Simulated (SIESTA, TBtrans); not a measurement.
## 6 layers of MgO(001) between V(100) leads (relaxed at zero bias, lead layers held): electron transport

Aim: how much does the transmission of 6 layers of MgO(001) between V(100) leads (relaxed at zero bias, lead layers held) hang on the level of theory, and what does each level cost? The current runs along the third cell vector; the first and last atoms are layers of the leads.

Program: SIESTA 5.4.2 and TBtrans 5.4.2. Level of theory: PBE, numerical atomic orbitals (DZP), PseudoDojo norm-conserving files converted to PSML; other levels are named step by step, in the first sound run; inputs show where later runs differ. Results are calculated unless marked as measured.

## Step 1: The structure

The cell holds 28 atoms: 16 V, 6 O and 6 Mg. Cell: a = 2.990 Å, b = 2.990 Å, c = 37.325 Å, α = 90.0°, β = 90.0°, γ = 90.0°. Regions: left electrode layer, 6 atoms (6 V); scattering region, 16 atoms (4 V, 6 O and 6 Mg); right electrode layer, 6 atoms (6 V). The structure's axis is c.

## Step 2: Relaxation with the leads held

Contact distances set the coupling to the leads, so they are relaxed before any transport step; the lead layers are held so that they stay copies of the electrode cell.

The input, RELAX.fdf:

```
SystemLabel RELAX
NumberOfAtoms 28
NumberOfSpecies 3
%block ChemicalSpeciesLabel
  1 23 V
  2 8 O
  3 12 Mg
%endblock ChemicalSpeciesLabel
LatticeConstant 1.0 Ang
%block LatticeVectors
  2.990000 0.000000 0.000000
  0.000000 2.990000 0.000000
  0.000000 0.000000 37.325000
%endblock LatticeVectors
AtomicCoordinatesFormat Ang
%block AtomicCoordinatesAndAtomicSpecies
  0.000000 0.000000 0.747500 1
  1.495000 1.495000 2.242500 1
  0.000000 0.000000 3.737500 1
  1.495000 1.495000 5.232500 1
  0.000000 0.000000 6.727500 1
  1.495000 1.495000 8.222500 1
  0.000000 0.000000 9.717500 1
  1.495000 1.495000 11.212500 1
  1.495000 1.495000 13.362500 2
  0.000000 0.000000 13.362500 3
  0.000000 0.000000 15.482500 2
  1.495000 1.495000 15.482500 3
  1.495000 1.495000 17.602500 2
  0.000000 0.000000 17.602500 3
  0.000000 0.000000 19.722500 2
  1.495000 1.495000 19.722500 3
  1.495000 1.495000 21.842500 2
  0.000000 0.000000 21.842500 3
  0.000000 0.000000 23.962500 2
  1.495000 1.495000 23.962500 3
  0.000000 0.000000 26.112500 1
  1.495000 1.495000 27.607500 1
  0.000000 0.000000 29.102500 1
  1.495000 1.495000 30.597500 1
  0.000000 0.000000 32.092500 1
  1.495000 1.495000 33.587500 1
  0.000000 0.000000 35.082500 1
  1.495000 1.495000 36.577500 1
%endblock AtomicCoordinatesAndAtomicSpecies
XC.Functional GGA
XC.Authors PBE
PAO.BasisSize DZP
PAO.EnergyShift 0.01 Ry
PAO.SplitNorm 0.15
Mesh.Cutoff 200 Ry
ElectronicTemperature 1200 K
Spin non-polarized
MaxSCFIterations 100
SCF.MustConverge false
SCF.DM.Tolerance 0.001
SCF.H.Tolerance 0.01 eV
SCF.Mixer.Method Pulay
SCF.Mixer.Weight 0.1
SCF.Mixer.History 8
WriteMullikenPop 1
%block kgrid.MonkhorstPack
  4 0 0 0.0
  0 4 0 0.0
  0 0 1 0.0
%endblock kgrid.MonkhorstPack
Diag.ParallelOverK true
MD.TypeOfRun Broyden
MD.Steps 14
MD.MaxForceTol 0.1 eV/Ang
MD.MaxDispl 0.15 Ang
Geometry.Must.Converge false
WriteForces true
WriteMDXmol true
%block Geometry.Constraints
  atom [1 -- 6]
  atom [23 -- 28]
%endblock Geometry.Constraints
```

Command:

```
OMP_NUM_THREADS=1 mpirun -n 4 siesta RELAX.fdf > relax.out
```

The log of the run:

```text
[set-up: chosen lines alone; mixer, timer, moment and ruler lines and repeats of a warning are left out throughout]
                           *  WELCOME TO SIESTA  *
reinit: Reading from file RELAX.fdf
reinit: System Label: RELAX
Semicore shell(s) with  8 electrons included in the valence for V
Semicore shell(s) with  8 electrons included in the valence for Mg
%block PAO.Basis                 # Define Basis set
# WARNING: This information might be incomplete!
V                     5                    # Species label, number of l-shells
 n=3   0   1                         # n, l, Nzeta
   2.705
   1.000
 n=4   0   2                         # n, l, Nzeta
   7.341      5.463
   1.000      1.000
 n=3   1   1                         # n, l, Nzeta
   3.021
   1.000
 n=4   1   1                         # n, l, Nzeta
   7.341
   1.000
 n=3   2   2                         # n, l, Nzeta
   4.839      3.154
   1.000      1.000
O                     2                    # Species label, number of l-shells
 n=2   0   2                         # n, l, Nzeta
   3.532      2.299
   1.000      1.000
 n=2   1   2 P   1                   # n, l, Nzeta, Polarization, NzetaPol
   4.300      2.782
   1.000      1.000
Mg                    4                    # Species label, number of l-shells
 n=2   0   1                         # n, l, Nzeta
   2.332
   1.000
 n=3   0   2                         # n, l, Nzeta
   7.124      5.248
   1.000      1.000
 n=2   1   1                         # n, l, Nzeta
   2.593
   1.000
 n=3   1   1                         # n, l, Nzeta
   7.124
   1.000
%endblock PAO.Basis
siesta: System type = bulk
initatomlists: Number of atoms, orbitals, and projectors:     28   436   414
redata: Spin configuration                          = none
redata: Mesh Cutoff                                 =   200.0000 Ry
redata: Max. number of SCF Iter                     =      100
Total number of electrons:   304.000000
siesta: k-grid: Number of k-points = 11
  [ 1 -- 6 ]
  [ 23 -- 28 ]
                        Begin Broyden opt. move =      0
Attempting to read DM from file... Failed...
InitMesh: MESH = 30 x 30 x 320 = 288000
InitMesh: Mesh cutoff (required, used) =   200.000   203.143 Ry
[...]
iscf     Eharris(eV)        E_KS(eV)     FreeEng(eV)     dDmax    Ef(eV) dHmax(eV)
   scf:    1   -43697.420230   -44308.727892   -44309.199165  1.299775 -5.062413109.455407
   scf:    2   154210.353363    19644.064883    19643.538218  7.122686 -3.092544**********
   scf:    3   -53304.212421   -43984.873628   -43985.802066  7.025552 -5.199893154.064009
   scf:    4   -44372.730199   -44446.088871   -44446.807749  0.925793 -5.181560 72.822298
   scf:    5   -44378.116041   -44479.535681   -44480.080444  0.227408 -5.185466 47.505773
   scf:    6   -43862.031430   -44354.876378   -44355.862720  0.513924 -5.445579108.193834
   scf:    7   -44538.619959   -44460.556397   -44461.531723  0.128901 -5.491875 69.287549
   scf:    8   -44435.768271   -44517.924617   -44518.726168  0.352580 -5.471826 31.567002
   scf:    9   -44511.465473   -44526.603228   -44527.520010  0.140888 -5.478533 20.813161
   scf:   10   -44522.152161   -44528.607764   -44529.469278  0.085739 -5.461087 11.646381
   scf:   11   -44501.845428   -44517.918235   -44518.712373  0.084093 -5.388731 28.889541
   scf:   12   -44515.808714   -44517.830664   -44518.633918  0.033378 -5.372186 30.703163
[... 176 or more further cycles, with the geometry moves between them ...]
   scf:   15   -44531.021072   -44530.989830   -44531.806440  0.007822 -5.368360  0.763113
   scf:   16   -44531.001212   -44530.998066   -44531.813442  0.002323 -5.372493  0.354119
   scf:   17   -44530.997484   -44531.000220   -44531.814130  0.002669 -5.376780  0.327300
   scf:   18   -44531.000583   -44531.000902   -44531.814941  0.000665 -5.376527  0.160481
   scf:   19   -44530.999050   -44531.000571   -44531.815154  0.001603 -5.375308  0.117095
   scf:   20   -44531.000696   -44531.000737   -44531.815354  0.000527 -5.375449  0.061847
   scf:   21   -44531.000927   -44531.000857   -44531.815395  0.000209 -5.375862  0.034659
   scf:   22   -44531.000884   -44531.000889   -44531.815400  0.000251 -5.376362  0.029184
   scf:   23   -44531.000936   -44531.000928   -44531.815399  0.000214 -5.376686  0.033428
   scf:   24   -44531.000745   -44531.000858   -44531.815393  0.000154 -5.376143  0.034452
   scf:   25   -44531.000963   -44531.000922   -44531.815408  0.000183 -5.376542  0.021119
   scf:   26   -44531.000979   -44531.000955   -44531.815416  0.000082 -5.376880  0.007329
SCF Convergence by DM+H criterion
max |DM_out - DM_in|         :     0.0000821910
max |H_out - H_in|      (eV) :     0.0073294242
SCF cycle converged after 26 iterations
[...]
siesta: E_KS(eV) =           -44531.0010
[...]
Max    0.099968    constrained
[...]
outcoor: Relaxed atomic coordinates (Ang):
[...]
siesta: Final energy (eV):
siesta:  Band Struct. =  -10353.837652
siesta:       Kinetic =   20659.623235
siesta:       Hartree =   14082.197560
siesta:         Edftu =       0.000000
siesta:       Eso     =       0.000000
siesta:    Ext. field =       0.000000
siesta:         Exch. =   -6553.824328
siesta:         Corr. =    -423.694612
siesta:     Bulk bias =       0.000000
siesta:   Exch.-corr. =   -6977.518940
siesta:  Ion-electron =  -51681.928801
siesta:       Ion-ion =  -20613.374009
siesta:       Ekinion =       0.000000
siesta: D3 dispersion =       0.000000
siesta:         Total =  -44531.000955
siesta:         Fermi =      -5.376880
siesta: Atomic forces (eV/Ang):
siesta:      1    0.000000   -0.000000   -0.049107
siesta:      2   -0.000000    0.000000    0.013952
siesta:      3    0.000000   -0.000000   -0.064564
siesta:      4   -0.000000   -0.000000    0.083121
siesta:      5   -0.000000    0.000000   -0.041727
siesta:      6    0.000000   -0.000000    0.327386
siesta:      7   -0.000000   -0.000000   -0.078460
siesta:      8    0.000000    0.000000   -0.071143
siesta:      9   -0.000000    0.000000    0.014210
siesta:     10    0.000001    0.000001    0.039662
siesta:     11   -0.000000    0.000000   -0.099616
siesta:     12    0.000001    0.000001   -0.068502
siesta:     13   -0.000000    0.000000   -0.038796
siesta:     14   -0.000001   -0.000000   -0.031629
siesta:     15    0.000000    0.000000    0.039525
siesta:     16   -0.000000   -0.000000    0.030293
siesta:     17   -0.000000   -0.000000    0.099968
siesta:     18   -0.000000   -0.000000    0.067603
siesta:     19    0.000000    0.000000   -0.015445
siesta:     20    0.000001   -0.000000   -0.039993
siesta:     21   -0.000000    0.000000    0.071341
siesta:     22   -0.000000    0.000000    0.075961
siesta:     23    0.000000    0.000000   -0.327974
siesta:     24    0.000000   -0.000000    0.041525
siesta:     25   -0.000000    0.000000   -0.083159
siesta:     26   -0.000000    0.000000    0.064930
siesta:     27    0.000000   -0.000000   -0.012765
siesta:     28    0.000000    0.000000    0.050896
siesta: ----------------------------------------
siesta:    Tot    0.000001    0.000001   -0.002506
[...]
WARNING: BASIS_ENTHALPY and BASIS_HARRIS_ENTHALPY files are deprecated. They will be removed in future releases.
[...]
Mulliken Atomic Populations:
Atom #   charge [q] valence [e]  Species
     1     0.001858   12.998142  V
     2    -0.002317   13.002317  V
     3     0.000166   12.999834  V
     4     0.000324   12.999676  V
     5    -0.001287   13.001287  V
     6     0.008779   12.991221  V
     7    -0.021812   13.021812  V
     8     0.196604   12.803396  V
     9    -0.828413    6.828413  O
    10     0.663902    9.336098  Mg
    11    -0.905635    6.905635  O
    12     0.897670    9.102330  Mg
    13    -0.927465    6.927465  O
    14     0.917791    9.082209  Mg
    15    -0.927455    6.927455  O
    16     0.917796    9.082204  Mg
    17    -0.905672    6.905672  O
    18     0.897674    9.102326  Mg
    19    -0.828497    6.828497  O
    20     0.663850    9.336150  Mg
    21     0.196602   12.803398  V
    22    -0.021745   13.021745  V
    23     0.008760   12.991240  V
    24    -0.001301   13.001301  V
    25     0.000301   12.999699  V
    26     0.000101   12.999899  V
    27    -0.002396   13.002396  V
    28     0.001816   12.998184  V
--------------------
 Total    -0.000000
[...]
Job completed
Job completed
```

Run time: 6.4 min. Hardware: 4 MPI ranks of Arm Neoverse V1, shared host; peak memory 1.1 GiB.

The steps of the relaxation:

```
step  energy less that of the first step (eV)
   1                                   0.0000
   2                                  -0.1142
   3                                  -0.2650
   4                                  -0.2959
   5                                  -0.3205
```

The atoms that moved most (Å):

```
atom     dx     dy      dz  length
  V8  0.000  0.000  -0.099   0.099
 V21  0.000  0.000   0.099   0.099
  V7  0.000  0.000   0.074   0.074
 V22  0.000  0.000  -0.074   0.074
Mg20  0.000  0.000   0.072   0.072
Mg10  0.000  0.000  -0.072   0.072
  O9  0.000  0.000  -0.038   0.038
 O19  0.000  0.000   0.038   0.038
```

The relaxed structure:

```xyz
28
Lattice="2.9900 0.0000 0.0000 0.0000 2.9900 0.0000 0.0000 0.0000 37.3250" Properties=species:S:1:pos:R:3 pbc="T T T"
V     0.0000    0.0000    0.7475
V     1.4950    1.4950    2.2425
V     0.0000    0.0000    3.7375
V     1.4950    1.4950    5.2325
V     0.0000    0.0000    6.7275
V     1.4950    1.4950    8.2225
V     0.0000    0.0000    9.7918
V     1.4950    1.4950   11.1138
O     1.4950    1.4950   13.3244
Mg    0.0000    0.0000   13.2902
O     0.0000    0.0000   15.4800
Mg    1.4950    1.4950   15.4917
O     1.4950    1.4950   17.6082
Mg    0.0000    0.0000   17.6079
O     0.0000    0.0000   19.7168
Mg    1.4950    1.4950   19.7173
O     1.4950    1.4950   21.8450
Mg    0.0000    0.0000   21.8335
O     0.0000    0.0000   24.0005
Mg    1.4950    1.4950   24.0348
V     0.0000    0.0000   26.2110
V     1.4950    1.4950   27.5333
V     0.0000    0.0000   29.1025
V     1.4950    1.4950   30.5975
V     0.0000    0.0000   32.0925
V     1.4950    1.4950   33.5875
V     0.0000    0.0000   35.0825
V     1.4950    1.4950   36.5775
```

Numbers from this step:

```
free energy                            : -44531.8154 eV
Fermi energy                           : -5.377 eV
orbitals                               : 436
largest force component on a free atom : 0.09997 eV/Å
geometry steps                         : 6
```

The path lists 5 of the run's 6 geometries; the energy of the last one is missing from the table. From the first geometry to the last the energy changes by -0.321 eV.

## Step 3: Bulk run of the lead

This step: PBE, numerical atomic orbitals (DZP), PseudoDojo norm-conserving files converted to PSML; periodic bulk run (SIESTA 5.4.2).

System of this step: principal layer of the lead. The cell holds 6 atoms: 6 V. Its edges and angles: a = 2.990 Å, b = 2.990 Å, c = 8.970 Å, α = 90.0°, β = 90.0°, γ = 90.0°. The structure's axis is c.

First the electrode alone: a periodic run of one principal layer, saved for the self-energies. Its Fermi level is the reference for all that follows.

The input, ELEC.fdf:

```
SystemLabel ELEC
NumberOfAtoms 6
NumberOfSpecies 3
%block ChemicalSpeciesLabel
  1 23 V
  2 8 O
  3 12 Mg
%endblock ChemicalSpeciesLabel
LatticeConstant 1.0 Ang
%block LatticeVectors
  2.990000 0.000000 0.000000
  0.000000 2.990000 0.000000
  0.000000 0.000000 8.970000
%endblock LatticeVectors
AtomicCoordinatesFormat Ang
%block AtomicCoordinatesAndAtomicSpecies
  0.000000 0.000000 0.747500 1
  1.495000 1.495000 2.242500 1
  0.000000 0.000000 3.737500 1
  1.495000 1.495000 5.232500 1
  0.000000 0.000000 6.727500 1
  1.495000 1.495000 8.222500 1
%endblock AtomicCoordinatesAndAtomicSpecies
XC.Functional GGA
XC.Authors PBE
PAO.BasisSize DZP
PAO.EnergyShift 0.01 Ry
PAO.SplitNorm 0.15
Mesh.Cutoff 300 Ry
ElectronicTemperature 300 K
Spin non-polarized
MaxSCFIterations 200
SCF.MustConverge true
SCF.DM.Tolerance 0.0001
SCF.H.Tolerance 0.001 eV
SCF.Mixer.Method Pulay
SCF.Mixer.Weight 0.05
SCF.Mixer.History 10
WriteMullikenPop 1
%block kgrid.MonkhorstPack
  10 0 0 0.0
  0 10 0 0.0
  0 0 12 0.0
%endblock kgrid.MonkhorstPack
Diag.ParallelOverK true
TS.HS.Save true
TS.DE.Save true
```

Command:

```
OMP_NUM_THREADS=1 mpirun -n 4 siesta ELEC.fdf > periodic.lead.out
```

The log of the run:

```text
[set-up: chosen lines alone; mixer, timer, moment and ruler lines and repeats of a warning are left out throughout]
                           *  WELCOME TO SIESTA  *
reinit: Reading from file ELEC.fdf
reinit: System Label: ELEC
Semicore shell(s) with  8 electrons included in the valence for V
Semicore shell(s) with  8 electrons included in the valence for Mg
%block PAO.Basis                 # Define Basis set
# WARNING: This information might be incomplete!
V                     5                    # Species label, number of l-shells
 n=3   0   1                         # n, l, Nzeta
   2.705
   1.000
 n=4   0   2                         # n, l, Nzeta
   7.341      5.463
   1.000      1.000
 n=3   1   1                         # n, l, Nzeta
   3.021
   1.000
 n=4   1   1                         # n, l, Nzeta
   7.341
   1.000
 n=3   2   2                         # n, l, Nzeta
   4.839      3.154
   1.000      1.000
O                     2                    # Species label, number of l-shells
 n=2   0   2                         # n, l, Nzeta
   3.532      2.299
   1.000      1.000
 n=2   1   2 P   1                   # n, l, Nzeta, Polarization, NzetaPol
   4.300      2.782
   1.000      1.000
Mg                    4                    # Species label, number of l-shells
 n=2   0   1                         # n, l, Nzeta
   2.332
   1.000
 n=3   0   2                         # n, l, Nzeta
   7.124      5.248
   1.000      1.000
 n=2   1   1                         # n, l, Nzeta
   2.593
   1.000
 n=3   1   1                         # n, l, Nzeta
   7.124
   1.000
%endblock PAO.Basis
siesta: System type = bulk
initatomlists: Number of atoms, orbitals, and projectors:      6   114   108
redata: Spin configuration                          = none
redata: Mesh Cutoff                                 =   300.0000 Ry
redata: Max. number of SCF Iter                     =      200
Total number of electrons:    78.000000
siesta: k-grid: Number of k-points = 660
Attempting to read DM from file... Failed...
InitMesh: MESH = 32 x 32 x 96 = 98304
InitMesh: Mesh cutoff (required, used) =   300.000   316.563 Ry
[...]
iscf     Eharris(eV)        E_KS(eV)     FreeEng(eV)     dDmax    Ef(eV) dHmax(eV)
   scf:    1   -11959.954222   -12036.269662   -12036.288496  1.303926 -5.269869  7.594590
   scf:    2   -12040.574528   -12038.461755   -12038.480502  0.026254 -5.426381  6.708131
   scf:    3   -12049.135493   -12046.202257   -12046.229291  0.187961 -6.685976  0.128820
   scf:    4   -12046.207005   -12046.207842   -12046.234335  0.006885 -6.641544  0.111483
   scf:    5   -12046.210424   -12046.209485   -12046.236016  0.011800 -6.669120  0.005116
   scf:    6   -12046.209677   -12046.209600   -12046.236062  0.001304 -6.667695  0.010356
   scf:    7   -12046.209608   -12046.209605   -12046.236071  0.000466 -6.670998  0.002498
   scf:    8   -12046.209602   -12046.209603   -12046.236072  0.000039 -6.671396  0.001246
   scf:    9   -12046.209603   -12046.209603   -12046.236072  0.000005 -6.671455  0.001036
mix: Pulay -- inversion failed, > SVD [rank/size] 4 / 8
   scf:   10   -12046.209603   -12046.209603   -12046.236072  0.000049 -6.671114  0.001761
   scf:   11   -12046.209603   -12046.209603   -12046.236072  0.000008 -6.671075  0.001820
   scf:   12   -12046.209600   -12046.209601   -12046.236072  0.000051 -6.671513  0.000526
SCF Convergence by DM+H criterion
max |DM_out - DM_in|         :     0.0000507764
max |H_out - H_in|      (eV) :     0.0005260529
SCF cycle converged after 12 iterations
[...]
siesta: E_KS(eV) =           -12046.2096
[...]
Max    0.000000    constrained
[...]
siesta: Final energy (eV):
siesta:  Band Struct. =   -2677.860837
siesta:       Kinetic =    4985.191040
siesta:       Hartree =    2337.886628
siesta:         Edftu =       0.000000
siesta:       Eso     =       0.000000
siesta:    Ext. field =       0.000000
siesta:         Exch. =   -1753.594513
siesta:         Corr. =    -116.062084
siesta:     Bulk bias =       0.000000
siesta:   Exch.-corr. =   -1869.656597
siesta:  Ion-electron =  -10451.710813
siesta:       Ion-ion =   -7047.919859
siesta:       Ekinion =       0.000000
siesta: D3 dispersion =       0.000000
siesta:         Total =  -12046.209601
siesta:         Fermi =      -6.671513
[...]
WARNING: BASIS_ENTHALPY and BASIS_HARRIS_ENTHALPY files are deprecated. They will be removed in future releases.
[...]
Mulliken Atomic Populations:
Atom #   charge [q] valence [e]  Species
     1    -0.000000   13.000000  V
     2     0.000000   13.000000  V
     3     0.000000   13.000000  V
     4    -0.000000   13.000000  V
     5    -0.000000   13.000000  V
     6     0.000000   13.000000  V
--------------------
 Total    -0.000000
[...]
Job completed
Job completed
```

Elapsed: 33 s, on 4 MPI ranks; peak memory 0.78 GiB.

This step gave:

```
free energy                                    : -12046.2361 eV
Fermi energy                                   : -6.672 eV
orbitals                                       : 114
largest coupling past the next principal layer : 0 eV
```

SIESTA lists orbital radii in bohr. The longest on the lead's atoms, 7.34 bohr, is 3.88 Å, so two such orbitals overlap up to 7.77 Å; the nearest atoms of layers two apart are 10.68 Å apart. The projectors of the pseudopotentials let the Hamiltonian reach a little farther than the overlap.

The open system couples each principal layer to its neighbours alone. The stored Hamiltonian has no element past the next layer.

(Continued in part 2 of 3.)

[Logs are printed without paths, hosts, clocks, repeated set-up lines and the standing remarks that a program may print on its own settings, such as how far it seeks lower states.]

[Hosts, paths, dates, database ids (printed as entryN), source tags and the programs' standing remarks are cut or masked in the printed files.]

[The hand estimate by Mott's formula is printed only where it lies within 25 % of the full integral.]
